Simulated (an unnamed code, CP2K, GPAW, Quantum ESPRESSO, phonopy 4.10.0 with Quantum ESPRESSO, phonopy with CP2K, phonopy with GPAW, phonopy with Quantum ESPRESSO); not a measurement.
**TlSnCl3 (Pm-3m): zone-centre modes from displaced atoms**

Aim: the zone-centre modes of TlSnCl3 (Pm-3m) from the forces on displaced atoms, in more than one program.

Calculated with Quantum ESPRESSO 7.5; DFT LDA, scalar-relativistic, plane waves, PseudoDojo norm-conserving pseudopotentials (first level).

The structure was built from a prototype and need not be the compound's stable phase.

**1. The structure**

It takes space group Pm-3m (No. 221, cubic). The conventional cell has a = 5.704 Å, b = 5.704 Å, c = 5.704 Å, α = 90.00°, β = 90.00°, γ = 90.00°. Tl has 12 Cl at 4.03 Å nearest. Nearest to Sn lie 6 Cl at 2.85 Å. Nearest to Cl lie 2 Sn at 2.85 Å. Farther neighbours and most contacts between anions are not listed.

As a file:

```cif
data_structure
_symmetry_space_group_name_H-M 'Pm-3m'
_symmetry_Int_Tables_number 221
_cell_length_a 5.7036
_cell_length_b 5.7036
_cell_length_c 5.7036
_cell_angle_alpha 90.000
_cell_angle_beta 90.000
_cell_angle_gamma 90.000
_cell_volume 185.54
loop_
_atom_site_label
_atom_site_type_symbol
_atom_site_symmetry_multiplicity
_atom_site_Wyckoff_symbol
_atom_site_fract_x
_atom_site_fract_y
_atom_site_fract_z
_atom_site_occupancy
Tl1 Tl 1 a 0.00000 0.00000 0.00000 1
Sn1 Sn 1 b 0.50000 0.50000 0.50000 1
Cl1 Cl 3 c 0.50000 0.50000 0.00000 1
```

**2. A probe with smearing**

A cheap run with smearing and empty bands tells whether the crystal has a gap, which sets the smearing width and the k meshes later on.

This step: DFT LDA, scalar-relativistic, plane waves, PAW; PAW set soft_1 (unnamed code).

File input.yaml:

```yaml
crystal:
  lattice:
    - [5.7036, 0.0, 0.0]
    - [0.0, 5.7036, 0.0]
    - [0.0, 0.0, 5.7036]
  atoms:
    - { symbol: Tl, position: [0.0, 0.0, 0.0] }
    - { symbol: Sn, position: [0.5, 0.5, 0.5] }
    - { symbol: Cl, position: [0.5, 0.5, 0.0] }
    - { symbol: Cl, position: [0.5, 0.0, 0.5] }
    - { symbol: Cl, position: [0.0, 0.5, 0.5] }
kpoints:
  mp_grid: { grid: [4, 4, 4] }
hamiltonian:
  xc: lda
  pseudopotentials: { kind: paw, paw: { folder: soft_1 }, xc_functional: pbe }
scf:
  occupations: { method: gaussian, width: 0.1 }
output:
  forces: true
  stress: true
  eigenvalues: true
```

The run is started by

```console
dft run input.yaml --threads 4 --pin off --max-ram 9216MiB --backend cpu --events-out ev --progress --plain --runs-dir out
```

Numbers of over 12 decimals in the logs are rounded to 6 here.

The program printed:

```text
Engine: dft, aarch64-unknown-linux-gnu
Pseudopotentials: kind: paw
Pseudopotential: Tl, paw, valence charge 13, recommended cutoff 420 eV (normal), soft_1/Tl.paw
Pseudopotential: Sn, paw, valence charge 14, recommended cutoff 420 eV (normal), soft_1/Sn.paw
Pseudopotential: Cl, paw, valence charge 7, recommended cutoff 420 eV (normal), soft_1/Cl.paw
Functional definition: SPW92
  exchange = slater_x
  correlation = pw_c
Crystal: 5 atoms, lattice volume = 185.544 Å³
Basis set: ecut = 420 eV, 3695 PW (Γ)
Bands: 29, of which v1, the nominal top of the filled ones, is band 24 counted from 1 (23 counted from 0)
Symmetry: 48 space group operations
Space group: Pm-3m (ITA 221), of the structure as read, at distance tolerance 5.7e-5 Å
k-points: 10 of 64
Non-local potential: Tl, projectors of the file, l = 0: 2, l = 1: 2, l = 2: 2, l = 3: 1
Non-local potential: Sn, projectors of the file, l = 0: 2, l = 1: 2, l = 2: 2, l = 3: 1
[...]
--- Forces (eV/Å), atoms counted from 1 ---
  atom   1  Tl     0.00000000    -0.00000000    -0.00000000
  atom   2  Sn     0.00000000     0.00000000    -0.00000000
  atom   3  Cl    -0.00000000    -0.00000000     0.00000000
  atom   4  Cl    -0.00000000    -0.00000000     0.00000000
  atom   5  Cl     0.00000000     0.00000000     0.00000000
  max |Σ_I F_I| component: 2.71e-29 eV/Å
--- Stress (GPa, compression-positive) ---
       -3.701894      -0.000000       0.000000
       -0.000000      -3.701894       0.000000
        0.000000       0.000000      -3.701894
  P = ⅓ Tr σ = -3.7019 GPa (-37.019 kbar)
--- Band table (eV; the first three rows and the last of 10) ---
  k-point 0: bands = [... 20 lower, 0.3778, 0.4286, 0.4286, 0.4286, 5.8367, 5.8367, 5.8367, 8.1667, ... 1 higher]
  k-point 1: bands = [... 20 lower, 0.3905, 0.4270, 0.4270, 0.6667, 4.9893, 5.6427, 5.6427, 6.6814, ... 1 higher]
  k-point 2: bands = [... 20 lower, 0.3534, 0.4458, 0.4458, 1.3282, 4.4064, 5.2346, 5.4777, 5.4777, ... 1 higher]
  k-point 9: bands = [... 20 lower, 0.8194, 0.8194, 0.8194, 3.2151, 4.3506, 4.3506, 4.3506, 5.5996, ... 1 higher]
[key lines of the parts left out:]
SCF converged after 8 iterations
Free energy (F): -20163.692319 eV
Fermi energy:    3.778082 eV
```

It took 1.2 s on 4 threads of Arm Neoverse V1, shared host; peak memory 0.44 GiB; 4.3 s of CPU time.

Worked out from the results:

| Quantity | Value |
| --- | --- |
| pressure | -3.702 GPa |
| gap on the k-mesh | 1.135 eV |
| volume per atom | 37.11 Å³ |

A gap of 1.1 eV opens on this mesh, so the crystal is taken as an insulator; the start stands at -3.7 GPa.

**3. Relaxing the cell, Quantum ESPRESSO LDA**

A level has its own equilibrium cell, which is sought here; levels that aren't relaxed below take the first one's cell. Plane waves with PseudoDojo NC potentials: the basis doesn't move with the atoms and converges with the cutoff.

This step: DFT LDA, scalar-relativistic, plane waves, PseudoDojo norm-conserving pseudopotentials (Quantum ESPRESSO 7.5).

File relax.py:

```python
import os
import numpy as np
from ase.io import read, write
from ase.calculators.espresso import Espresso, EspressoProfile
from ase.constraints import FixSymmetry
from ase.optimize import BFGS
from ase.filters import FrechetCellFilter

def calculator(label):
    return Espresso(profile=EspressoProfile(command='mpirun -n 4 pw.x -nk 4', pseudo_dir=os.path.abspath('pseudo')), directory=label,
                    pseudopotentials={'Tl': 'Tl.upf', 'Sn': 'Sn.upf', 'Cl': 'Cl.upf'}, kpts=(4, 4, 4),
                    input_data=dict(ecutwfc=75.0, ecutrho=300.0, occupations='smearing', smearing='gaussian', degauss=0.002, conv_thr=1e-10,
                                    mixing_beta=0.7, electron_maxstep=200, tprnfor=True, tstress=True, disk_io='none'))

atoms = read('POSCAR')
atoms.set_constraint(FixSymmetry(atoms, symprec=1e-3))
atoms.calc = calculator('relax')
opt = BFGS(FrechetCellFilter(atoms), trajectory='relax.traj')
if not opt.run(fmax=0.002, steps=80):
    raise RuntimeError('relaxation not converged')
print('cell', atoms.cell.cellpar().round(4), 'volume per atom', round(atoms.get_volume() / len(atoms), 4))
```

File POSCAR:

```
Tl Sn Cl
 1.0000000000000000
     5.7035999999999998    0.0000000000000000    0.0000000000000000
     0.0000000000000000    5.7035999999999998    0.0000000000000000
     0.0000000000000000    0.0000000000000000    5.7035999999999998
 Tl  Sn  Cl 
   1   1   3
Direct
  0.0000000000000000  0.0000000000000000  0.0000000000000000
  0.5000000000000000  0.5000000000000000  0.5000000000000000
  0.5000000000000000  0.5000000000000000  0.0000000000000000
  0.5000000000000000  0.0000000000000000  0.5000000000000000
  0.0000000000000000  0.5000000000000000  0.5000000000000000
```

The run is started by

```console
python relax.py
```

The program printed:

```text
[clock times left out]
Step          Energy          fmax
BFGS:    0    -5131.801634        0.856189
BFGS:    1    -5131.832540        0.828384
BFGS:    2    -5132.174037        0.279461
BFGS:    3    -5132.213652        0.020065
BFGS:    4    -5132.213806        0.005072
BFGS:    5    -5132.213816        0.000028
cell [ 5.3622  5.3622  5.3622 90.     90.     90.    ] volume per atom 30.8362
```

Relaxation path:

```csv
step,energy less that of the first step (eV),volume (Å³)
1,0.0000,185.54
2,-0.0309,184.19
3,-0.3724,163.36
4,-0.4120,153.68
5,-0.4122,154.31
6,-0.4122,154.18
```

```csv
"conventional cell, symmetrised",before,after,change
a (Å),5.704,5.362,-6.0 %
b (Å),5.704,5.362,-6.0 %
c (Å),5.704,5.362,-6.0 %
volume (Å³/atom),37.11,30.84,-16.9 %
```

Final coordinates:

```
Tl Sn Cl
1.0
     5.36221    0.00000    0.00000
     0.00000    5.36221    0.00000
     0.00000    0.00000    5.36221
Tl Sn Cl
1 1 3
Direct
  0.00000 0.00000 0.00000
  0.50000 0.50000 0.50000
  0.50000 0.50000 0.00000
  0.50000 0.00000 0.50000
  0.00000 0.50000 0.50000
```

Worked out from the results:

```yaml
volume_per_atom: 30.84 Å³
```

The cutoff is raised for this step, since the stress converges more slowly than the forces and a low one would shrink the cell.

**4. Forces on displaced atoms, Quantum ESPRESSO LDA (own cell)**

At the zone centre all cells move alike, so single atoms of the unit cell are moved, by 0.03 Å along the few directions that symmetry leaves unlike.

File forces.py:

```python
import os
import numpy as np
from ase.io import read, write
from ase.calculators.espresso import Espresso, EspressoProfile
from glob import glob

def calculator(label):
    return Espresso(profile=EspressoProfile(command='mpirun -n 4 pw.x -nk 4', pseudo_dir=os.path.abspath('pseudo')), directory=label,
                    pseudopotentials={'Tl': 'Tl.upf', 'Sn': 'Sn.upf', 'Cl': 'Cl.upf'}, kpts=(4, 4, 4),
                    input_data=dict(ecutwfc=64.0, ecutrho=256.0, occupations='smearing', smearing='gaussian', degauss=0.002, conv_thr=1e-10,
                                    mixing_beta=0.7, electron_maxstep=200, tprnfor=True, tstress=False, disk_io='none'))

forces = []
for name in sorted(glob('POSCAR-*')):
    atoms = read(name, format='vasp')
    atoms.calc = calculator(name.replace('POSCAR', 'disp'))
    forces.append(atoms.get_forces())
    print(name, 'energy', round(atoms.get_potential_energy(), 6), 'eV  largest force', round(float(abs(forces[-1]).max()), 5), 'eV/A', flush=True)
np.save('forces.npy', np.array(forces))
```

File POSCAR:

```
Tl Sn Cl
 1.0000000000000000
     5.3622080999999993    0.0000000000000000    0.0000000000000000
     0.0000000000000000    5.3622080999999993    0.0000000000000000
     0.0000000000000000    0.0000000000000000    5.3622080999999993
 Tl  Sn  Cl 
   1   1   3
Direct
  0.0000000000000000  0.0000000000000000  0.0000000000000000
  0.5000000000000000  0.5000000000000000  0.5000000000000000
  0.5000000000000000  0.5000000000000000  0.0000000000000000
  0.5000000000000000  0.0000000000000000  0.5000000000000000
  0.0000000000000000  0.5000000000000000  0.5000000000000000
```

File displace.py:

```python
import phonopy
from phonopy.interface.calculator import read_crystal_structure, write_supercells_with_displacements

cell, info = read_crystal_structure('POSCAR', interface_mode='vasp')
ph = phonopy.Phonopy(cell, supercell_matrix=[1, 1, 1], primitive_matrix='P')
ph.generate_displacements(distance=0.03)
write_supercells_with_displacements('vasp', ph.supercell, ph.supercells_with_displacements)
ph.save('phonopy_disp.yaml')
print(len(ph.supercells_with_displacements), 'displaced supercells of', len(ph.supercell), 'atoms')
```

The run is started by

```console
python displace.py
python forces.py
```

The program printed:

```text
POSCAR-001 energy -5132.201107 eV  largest force 0.01898 eV/A
POSCAR-002 energy -5132.199678 eV  largest force 0.07671 eV/A
POSCAR-003 energy -5132.200509 eV  largest force 0.038 eV/A
```

The largest force components lie between 0.019 and 0.077 eV/Å.

**5. From forces to phonons, Quantum ESPRESSO LDA (own cell)**

Forces over shifts give the constants, symmetry fills in the rest, and the drift of the forces is removed so that the acoustic modes vanish at Γ.

File phonons.py:

```python
import numpy as np
import phonopy

ph = phonopy.load('phonopy_disp.yaml', produce_fc=False, is_nac=False)
f = np.load('forces.npy')
ph.forces = f - f.mean(axis=1, keepdims=True)
ph.produce_force_constants()
ph.symmetrize_force_constants()
ph.run_qpoints([[0, 0, 0]])
print('THz', np.round(ph.qpoints.frequencies[0], 3))
ph.set_irreps([0, 0, 0], degeneracy_tolerance=0.05)
ph.show_irreps()
```

The run is started by

```console
python phonons.py
```

The program printed:

```text
THz [-1.827 -1.827 -1.827 -1.762 -1.762 -1.762 -0.    -0.     0.     1.34
  1.34   1.34   4.048  4.048  4.048]

-------------------------------
  Irreducible representations
-------------------------------
q-point: [0. 0. 0.]
Point group: m-3m
Point group at q-point: m-3m

Original rotation matrices:

     1         2         3         4         5         6
 --------  --------  --------  --------  --------  --------
  1  0  0  -1  0  0   0 -1  0   0  1  0  -1  0  0   1  0  0
  0  1  0   0 -1  0   1  0  0  -1  0  0   0 -1  0   0  1  0
  0  0  1   0  0 -1   0  0  1   0  0 -1   0  0  1   0  0 -1

     7         8         9        10        11        12
 --------  --------  --------  --------  --------  --------
  0  1  0   0 -1  0   1  0  0  -1  0  0   0 -1  0   0  1  0
 -1  0  0   1  0  0   0 -1  0   0  1  0  -1  0  0   1  0  0
  0  0  1   0  0 -1   0  0 -1   0  0  1   0  0 -1   0  0  1

    13        14        15        16        17        18
 --------  --------  --------  --------  --------  --------
 -1  0  0   1  0  0   0  1  0   0 -1  0   0  0  1   0  0 -1
  0  1  0   0 -1  0   1  0  0  -1  0  0   1  0  0  -1  0  0
  0  0 -1   0  0  1   0  0 -1   0  0  1   0  1  0   0 -1  0

    19        20        21        22        23        24
 --------  --------  --------  --------  --------  --------
  0  0  1   0  0 -1   0  0  1   0  0 -1   0  0  1   0  0 -1
  0 -1  0   0  1  0  -1  0  0   1  0  0   0  1  0   0 -1  0
  1  0  0  -1  0  0   0 -1  0   0  1  0  -1  0  0   1  0  0

    25        26        27        28        29        30
 --------  --------  --------  --------  --------  --------
  0  0 -1   0  0  1   0  0 -1   0  0  1   0  0 -1   0  0  1
  1  0  0  -1  0  0   0 -1  0   0  1  0  -1  0  0   1  0  0
  0 -1  0   0  1  0  -1  0  0   1  0  0   0  1  0   0 -1  0

    31        32        33        34        35        36
 --------  --------  --------  --------  --------  --------
  0  0 -1   0  0  1   0  1  0   0 -1  0   1  0  0  -1  0  0
[...]
37        38        39        40        41        42
 --------  --------  --------  --------  --------  --------
[...]
43        44        45        46        47        48
 --------  --------  --------  --------  --------  --------
[...]
Transformation matrix:

 1.000  0.000  0.000
 0.000  1.000  0.000
 0.000  0.000  1.000

Rotation matrices after transformation matrix:

     E         i        C4        S4       C4^2       sgh
 --------  --------  --------  --------  --------  --------
[...]
C4        S4       C4^2       sgh       C2        sgd
 --------  --------  --------  --------  --------  --------
[...]
C4^2       sgh       C2        sgd       C3        S6
 --------  --------  --------  --------  --------  --------
[...]
C2        sgd       C3        S6        C4        S4
 --------  --------  --------  --------  --------  --------
[...]
C3        S6        C2        sgd       C3        S6
 --------  --------  --------  --------  --------  --------
[...]
C4        S4        C3        S6        C4        S4
 --------  --------  --------  --------  --------  --------
[...]
0  1  0   0 -1  0   0  0  1   0  0 -1   0  0  1   0  0 -1
  1  0  0  -1  0  0   1  0  0  -1  0  0   0 -1  0   0  1  0

    C3        S6        C2        sgd       C3        S6
 --------  --------  --------  --------  --------  --------
  0 -1  0   0  1  0  -1  0  0   1  0  0   0 -1  0   0  1  0
  0  0  1   0  0 -1   0  0  1   0  0 -1   0  0 -1   0  0  1
 -1  0  0   1  0  0   0  1  0   0 -1  0   1  0  0  -1  0  0

    C2        sgd       C3        S6        C4        S4
 --------  --------  --------  --------  --------  --------
 -1  0  0   1  0  0   0  1  0   0 -1  0   1  0  0  -1  0  0
  0  0 -1   0  0  1   0  0 -1   0  0  1   0  0 -1   0  0  1
  0 -1  0   0  1  0  -1  0  0   1  0  0   0  1  0   0 -1  0

Character table:

  1 (  -1.827): T1u
    ( 3,   0.0) ( 3, 180.0) ( 1,   0.0) ( 1, 180.0) ( 1, 180.0) ( 1,   0.0)
    ( 1,   0.0) ( 1, 180.0) ( 1, 180.0) ( 1,   0.0) ( 1, 180.0) ( 1,   0.0)
    ( 1, 180.0) ( 1,   0.0) ( 1, 180.0) ( 1,   0.0) ( 0,   0.0) ( 0,   0.0)
    ( 1, 180.0) ( 1,   0.0) ( 0,   0.0) ( 0,   0.0) ( 1,   0.0) ( 1, 180.0)
    ( 0,   0.0) ( 0,   0.0) ( 1, 180.0) ( 1,   0.0) ( 0,   0.0) ( 0,   0.0)
    ( 1,   0.0) ( 1, 180.0) ( 0,   0.0) ( 0,   0.0) ( 1,   0.0) ( 1, 180.0)
    ( 0,   0.0) ( 0,   0.0) ( 1, 180.0) ( 1,   0.0) ( 0,   0.0) ( 0,   0.0)
    ( 1, 180.0) ( 1,   0.0) ( 0,   0.0) ( 0,   0.0) ( 1,   0.0) ( 1, 180.0)

  4 (  -1.762): T2u
    ( 3,   0.0) ( 3, 180.0) ( 1, 180.0) ( 1,   0.0) ( 1, 180.0) ( 1,   0.0)
    ( 1, 180.0) ( 1,   0.0) ( 1, 180.0) ( 1,   0.0) ( 1,   0.0) ( 1, 180.0)
    ( 1, 180.0) ( 1,   0.0) ( 1,   0.0) ( 1, 180.0) ( 0,   0.0) ( 0,   0.0)
    ( 1,   0.0) ( 1, 180.0) ( 0,   0.0) ( 0,   0.0) ( 1, 180.0) ( 1,   0.0)
    ( 0,   0.0) ( 0,   0.0) ( 1,   0.0) ( 1, 180.0) ( 0,   0.0) ( 0,   0.0)
    ( 1, 180.0) ( 1,   0.0) ( 0,   0.0) ( 0,   0.0) ( 1, 180.0) ( 1,   0.0)
    ( 0,   0.0) ( 0,   0.0) ( 1,   0.0) ( 1, 180.0) ( 0,   0.0) ( 0,   0.0)
    ( 1,   0.0) ( 1, 180.0) ( 0,   0.0) ( 0,   0.0) ( 1, 180.0) ( 1,   0.0)

  7 (  -0.000): T1u
[...]
10 (   1.340): T1u
[...]
13 (   4.048): T1u
    ( 3,   0.0) ( 3, 180.0) ( 1,   0.0) ( 1, 180.0) ( 1, 180.0) ( 1,   0.0)
    ( 1,   0.0) ( 1, 180.0) ( 1, 180.0) ( 1,   0.0) ( 1, 180.0) ( 1,   0.0)
    ( 1, 180.0) ( 1,   0.0) ( 1, 180.0) ( 1,   0.0) ( 0,   0.0) ( 0,   0.0)
    ( 1, 180.0) ( 1,   0.0) ( 0,   0.0) ( 0,   0.0) ( 1,   0.0) ( 1, 180.0)
    ( 0,   0.0) ( 0,   0.0) ( 1, 180.0) ( 1,   0.0) ( 0,   0.0) ( 0,   0.0)
    ( 1,   0.0) ( 1, 180.0) ( 0,   0.0) ( 0,   0.0) ( 1,   0.0) ( 1, 180.0)
    ( 0,   0.0) ( 0,   0.0) ( 1, 180.0) ( 1,   0.0) ( 0,   0.0) ( 0,   0.0)
    ( 1, 180.0) ( 1,   0.0) ( 0,   0.0) ( 0,   0.0) ( 1,   0.0) ( 1, 180.0)
```

Numbers from this step:

| Property | Result |
| --- | --- |
| highest optical zone-centre mode (no LO-TO term) | 135.0 cm⁻¹ |
| lowest optical zone-centre mode | -60.94 cm⁻¹ |

No LO-TO term; unit eigenvectors of the mass-weighted matrix. The modes at Γ (shares of kinetic energy by element, %) (negative means imaginary):

```csv
mode,frequency (cm⁻¹),symmetry,Tl %,Sn %,Cl %
1,-60.9,T1u,33,2,65
2,-60.9,T1u,33,2,65
3,-60.9,T1u,33,2,65
4,-58.8,T2u,0,0,100
5,-58.8,T2u,0,0,100
6,-58.8,T2u,0,0,100
7,0.0,T1u,48,28,25
8,0.0,T1u,48,28,25
9,0.0,T1u,48,28,25
10,44.7,T1u,19,43,38
11,44.7,T1u,19,43,38
12,44.7,T1u,19,43,38
13,135.0,T1u,0,28,72
14,135.0,T1u,0,28,72
15,135.0,T1u,0,28,72
```

Displacements in mode 3 (-60.9 cm⁻¹), the largest set to 1:
```
Tl1  0.05  0.05  0.42
Sn2 -0.01 -0.01 -0.12
Cl3 -0.12 -0.12 -0.02
Cl4 -0.12  0.00 -1.00
Cl5  0.00 -0.12 -1.00
```

Displacements in mode 14 (135.0 cm⁻¹), the largest set to 1:
```
Tl1  0.00  0.00  0.00
Sn2  0.00 -0.03 -0.34
Cl3  0.00  0.01  1.00
Cl4  0.00  0.09  0.06
Cl5  0.00  0.01  0.06
```

The lowest optical mode at Γ is imaginary, 61i cm⁻¹.

**6. Displaced cells, CP2K LDA DZVP-MOLOPT-SR-GTH**

Gaussian orbitals (DZVP-MOLOPT-SR-GTH) carry the states and a plane-wave grid the density; both limit the forces.

This step: DFT LDA, Gaussian and plane waves, DZVP-MOLOPT-SR-GTH basis, GTH pseudopotentials (CP2K 2026.2).

File forces.py:

```python
import os
import numpy as np
from ase.io import read, write
from ase.units import Rydberg
from ase.calculators.cp2k import CP2K
from glob import glob

INP = '''&FORCE_EVAL
 &DFT
  &XC
   &XC_FUNCTIONAL PADE
   &END
  &END
  &MGRID
   REL_CUTOFF 60
  &END
  &QS
   EPS_DEFAULT 1E-12
  &END
  &KPOINTS
   SCHEME MONKHORST-PACK 4 4 4
   GAMMA_CENTERED T
  &END
  &SCF
   EPS_SCF 2E-8
   SCF_GUESS ATOMIC
   ADDED_MOS 10
   &DIAGONALIZATION
   &END
   &MIXING
    METHOD BROYDEN_MIXING
    ALPHA 0.2
    NBUFFER 10
   &END
   &SMEAR
    METHOD FERMI_DIRAC
    ELECTRONIC_TEMPERATURE 300
   &END
  &END
 &END
&END'''

def calculator(label):
    return CP2K(command='mpirun -n 4 cp2k.psmp -s', label=label, xc=None, basis_set='DZVP-MOLOPT-SR-GTH', basis_set_file='BASIS_MOLOPT',
                potential_file='GTH_POTENTIALS', pseudo_potential='GTH-PADE', cutoff=800 * Rydberg, max_scf=200,
                stress_tensor=False, print_level='MEDIUM', inp=INP)

forces = []
for name in sorted(glob('POSCAR-*')):
    atoms = read(name, format='vasp')
    atoms.calc = calculator(name.replace('POSCAR', 'disp'))
    forces.append(atoms.get_forces())
    print(name, 'energy', round(atoms.get_potential_energy(), 6), 'eV  largest force', round(float(abs(forces[-1]).max()), 5), 'eV/A', flush=True)
    atoms.calc.close()
np.save('forces.npy', np.array(forces))
```

POSCAR is that of step 4.

displace.py is that of step 4.

The run is started by

```console
python displace.py
python forces.py
```

The program printed:

```text
POSCAR-001 energy -2684.111962 eV  largest force 0.01714 eV/A
POSCAR-002 energy -2684.110825 eV  largest force 0.05916 eV/A
POSCAR-003 energy -2684.111611 eV  largest force 0.02883 eV/A
```

Worked out from the results:

* net force left over, by displaced cell: 0, 0, 0 eV/Å

The largest force components lie between 0.017 and 0.059 eV/Å.

(Continued in part 2 of 2.)

[Host names and launcher messages were left out of these logs when they were recorded.]

[Logs are printed without paths, hosts, clocks, repeated set-up lines and the standing remarks that a program may print on its own settings, such as how far it seeks lower states.]

[Hosts, paths, dates, database ids (printed as entryN), source tags and the programs' standing remarks are cut or masked in the printed files.]
